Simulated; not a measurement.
## C(111) slab, H on both faces: what relaxation changes, and what the functional changes

Question: how much do forces, bonds and gap change on relaxation, and how much more on changing the functional?

Main program and level: unnamed code; Kohn-Sham DFT, PBEsol, PAW set soft_1, plane waves; other functionals as single points.

### 1. The starting structure

The cell holds 54 atoms: 36 C and 18 H. Cell: a = 7.567 Å, b = 7.567 Å, c = 14.754 Å, α = 90.0°, β = 90.0°, γ = 120.0°. Diamond-structure C (a = 3.567 A), (111) slab of 4 atomic planes, 3 x 3 surface cells, H on the broken bonds of both faces, 10 A of vacuum; displaced by a Gaussian of 0.02 A. Regions: slab, 36 atoms (36 C); hydrogen, 18 atoms (18 H). Vacuum lies along c.

### 2. Script and output

ASE makes the structure inside the script; the seeds are typed, so the same atoms come back each time. The 2×2×1 mesh is chosen so that along the periodic directions points times cell width come to 13.1 Å or more. Occupations are fixed because a gap is expected. The PAW files are read from a folder beside the script (unnamed code's set soft_1), and the density starts from superposed atoms. These files were made with PBE and serve the other functionals as an approximation. No cutoff is typed, so the potentials' recommended one is used (420 eV, 500 eV under r2SCAN). Relaxations have a force tolerance of 0.05 eV/Å and at most 150 steps, at fixed cell. Other functionals then run as single points, where residual forces hint at how far their own minimum lies, scaled by the stiffness.

Input file relax_and_compare.py:

```python
import time
import warnings
import numpy as np
from ase import Atoms
from ase.build import bulk, make_supercell, surface
from ase.neighborlist import neighbor_list
import dft as az

warnings.simplefilter("ignore", az.DeckWarning)
u = bulk('C', 'diamond', a=3.567)
u.positions += np.array([0.0877, 0.0877, 0.0877]) @ u.cell[:]; u.wrap(eps=1e-6)
full = surface(u, [1, 1, 1], 4, vacuum=5)
full.set_cell(full.cell.cellpar(), scale_atoms=True)  # standard orientation
full.set_tags(0)
full = make_supercell(full, [[3, 0, 0], [-3, 3, 0], [0, 0, 1]])
full.set_cell(full.cell.cellpar(), scale_atoms=True)  # standard orientation
z = full.positions[:, 2] - full.positions[:, 2].min()
keep = (z > 1.96) & (z < 4.73)
i, j, D = neighbor_list('ijD', full, 1.78)
miss = keep[i] & ~keep[j]
bond = {'C': 1.09}
caps = [full.positions[a] + d / np.linalg.norm(d) * bond[full[a].symbol] for a, d in zip(i[miss], D[miss])]
atoms = full[keep] + Atoms('H' * len(caps), caps)
atoms.set_tags([0] * keep.sum() + [1] * len(caps))
atoms.center(vacuum=5, axis=2); atoms.pbc = True
atoms.rattle(0.02, seed=1354)
atoms.wrap()
bond_cut = {('C', 'C'): 1.85, ('C', 'H'): 1.34}  # longest bond (A)
print("formula", atoms.get_chemical_formula(mode="reduce") if len(atoms) < 20 else atoms.get_chemical_formula())
print("cell (A, deg)", np.round(atoms.cell.cellpar(), 3))

def setup(atoms):
    return (
        az.Crystal.from_ase(atoms)
        .calculation()
        .functional("pbesol")
        .pseudopotentials("paw", paw={"folder": "./paw"}, xc_functional="pbe")
        .kpoints(2, 2, 1)
        .occupations("fixed")
    )

def relaxed(atoms):
    steps = []
    calc = setup(atoms).relax(force_tolerance=0.05, max_steps=150).forces()
    keep = lambda event: steps.append(event["data"]) if event["event"] == "relax_step" and event["data"].get("accepted", True) else None
    try:
        az.Session.from_yaml(calc.to_yaml()).plan(threads=4).execute(on_event=keep)
    except az.NonConvergedError as error:
        print("relaxation stopped at the step limit:", str(error).split(". ")[0])
    final = atoms.copy()
    final.set_cell(steps[-1].get("cell_ang", atoms.cell))
    final.positions = steps[-1]["positions_ang"]
    print(f"{len(steps)} steps, energy change {steps[-1]['lagrangian_ev'] - steps[0]['lagrangian_ev']:+.3f} eV, largest force component {steps[-1]['allowed_force_max_ev_ang']:.3f} eV/A", flush=True)
    return final

def gap_of(report):
    e = np.concatenate(report["eigenvalues_ev"]); f = np.concatenate(report["occupations"])
    f = f / f.max()  # a half-filled level counts on both sides, so the gap is then zero
    return e[f > 0.3].max(), e[f < 0.7].min()

free = atoms.copy()
free.set_constraint()
before = setup(free).forces().band_table().run(threads=4).report
start = time.time()
final = relaxed(atoms)
final.set_constraint()
print(f"relaxation took {time.time() - start:.0f} s; cell now", final.cell.cellpar().round(3))
after = setup(final).forces().band_table().run(threads=4).report
print("              F (eV/atom)  largest force  gap (eV)")
for name, r in (("as built", before), ("relaxed", after)):
    homo, lumo = gap_of(r)
    print(f"{name:12s} {r['free_energy_ev'] / len(atoms):12.5f} {np.linalg.norm(r['forces_ev_ang'], axis=1).max():14.3f} {max(lumo - homo, 0):9.3f}")

def bonds(a):
    i, j, d = neighbor_list("ijd", a, bond_cut)
    pair = np.array(["-".join(sorted(p)) for p in zip(np.array(a.symbols)[i], np.array(a.symbols)[j])])
    return {str(p): (int((pair == p).sum() // 2), round(float(d[pair == p].mean()), 3), round(float(d[pair == p].std()), 3)) for p in sorted(set(pair))}

print("bonds as built (count, mean, spread):", bonds(atoms))
print("bonds relaxed:                       ", bonds(final))
print("other functionals on the relaxed geometry")
print("    functional  rms force (eV/A)  gap (eV)  time (s)")
for xc, vdw in [("r2scan", "d4"), ("pbe", None), ("rpbe", None)]:
    start = time.time()
    try:
        r = setup(final).functional(xc, dispersion=vdw or 'none').forces().band_table().run(threads=4).report
    except az.DftError as error:
        print(xc, 'failed:', str(error)[:110])
        continue
    homo, lumo = gap_of(r)
    print(f"{xc + ('+' + vdw if vdw else ''):>14s} {np.sqrt(np.mean(np.square(r['forces_ev_ang']))):17.3f} {max(lumo - homo, 0):9.3f} {time.time() - start:9.1f}", flush=True)
```

Command:

```
> python relax_and_compare.py
```

Output:

```text
formula C36H18
cell (A, deg) [  7.567   7.567  14.754  90.     90.    120.   ]
4 steps, energy change -1.516 eV, largest force component 0.031 eV/A
relaxation took 29 s; cell now [  7.567   7.567  14.754  90.     90.    120.   ]
              F (eV/atom)  largest force  gap (eV)
as built       -169.72362          5.037     2.788
relaxed        -169.75168          0.031     3.165
bonds as built (count, mean, spread): {'C-C': (63, 1.545, 0.028), 'C-H': (18, 1.092, 0.032)}
bonds relaxed:                        {'C-C': (63, 1.537, 0.006), 'C-H': (18, 1.114, 0.0)}
other functionals on the relaxed geometry
    functional  rms force (eV/A)  gap (eV)  time (s)
     r2scan+d4             0.180     3.608      39.0
           pbe             0.116     3.114      11.9
          rpbe             0.177     2.994      12.1
```

Elapsed: 2 min, on 4 threads of Arm Neoverse N1, shared host; peak memory 3.8 GiB; 7.5 min of CPU time.

### 3. Analysis

The atoms that moved most (Å):

```csv
atom,dx,dy,dz,length
C27,0.025,0.036,-0.052,0.068
C3,-0.014,-0.059,-0.012,0.062
C2,0.012,0.009,0.056,0.058
H38,-0.026,-0.042,-0.027,0.056
C25,-0.044,-0.035,0.009,0.056
H50,0.038,-0.014,0.037,0.055
C18,-0.019,0.015,0.045,0.051
H53,0.006,0.009,0.049,0.051
```

These labels count atoms from 1, where the script counts from 0.

### 4. What came out

```
energy gained by relaxing              : 28.1 meV/atom
largest force                          : 5.0 → 0.031 eV/Å
gap on the mesh                        : 2.79 → 3.16 eV
residual force on the relaxed geometry : 0.12 eV/Å (PBE) to 0.18 eV/Å (r2SCAN+D4)
gap under the other functionals        : 2.99 eV (RPBE) to 3.61 eV (r2SCAN+D4)
```

In words: Relaxing lowers the energy by 28.1 meV/atom over 4 accepted steps, the start counted, which includes undoing the random displacements of the start. Mean bond lengths within the typed cutoffs (spread in brackets): C-C 1.545 (0.028) → 1.537 (0.006) Å; C-H 1.092 (0.032) → 1.114 (0.000) Å. Relaxing widens the gap by 0.38 eV. On that geometry r2SCAN+D4 leaves the largest residual forces, 0.18 eV/Å r.m.s. against 0.011 for the functional that relaxed it. The other functionals move the gap by up to 0.44 eV, against 0.38 eV for the relaxation. Part of the relaxation's effect on the gap and on the spread of bonds only undoes the random displacements. Unless the band edges fold onto the sampled k-points, the gap at this level is narrower than the printed one, by up to an eV in wide bands, and a small gap may close. Local and semilocal functionals put gaps too low. The files' partial waves and projectors were made with PBE, which enters the differences between functionals, as does r2SCAN's higher cutoff. In a slab, wire or cluster the gap can be set by surface or vacuum states and not by the bulk bands.

[Logs are printed without paths, hosts, clocks, repeated set-up lines and the standing remarks that a program may print on its own settings, such as how far it seeks lower states.]

[Hosts, paths, dates, database ids (printed as entryN), source tags and the programs' standing remarks are cut or masked in the printed files.]

[Scripts of this kind were picked in part by their result: those with far moves, changed bonds, near-zero gaps or large misses at database cells are mostly left out.]
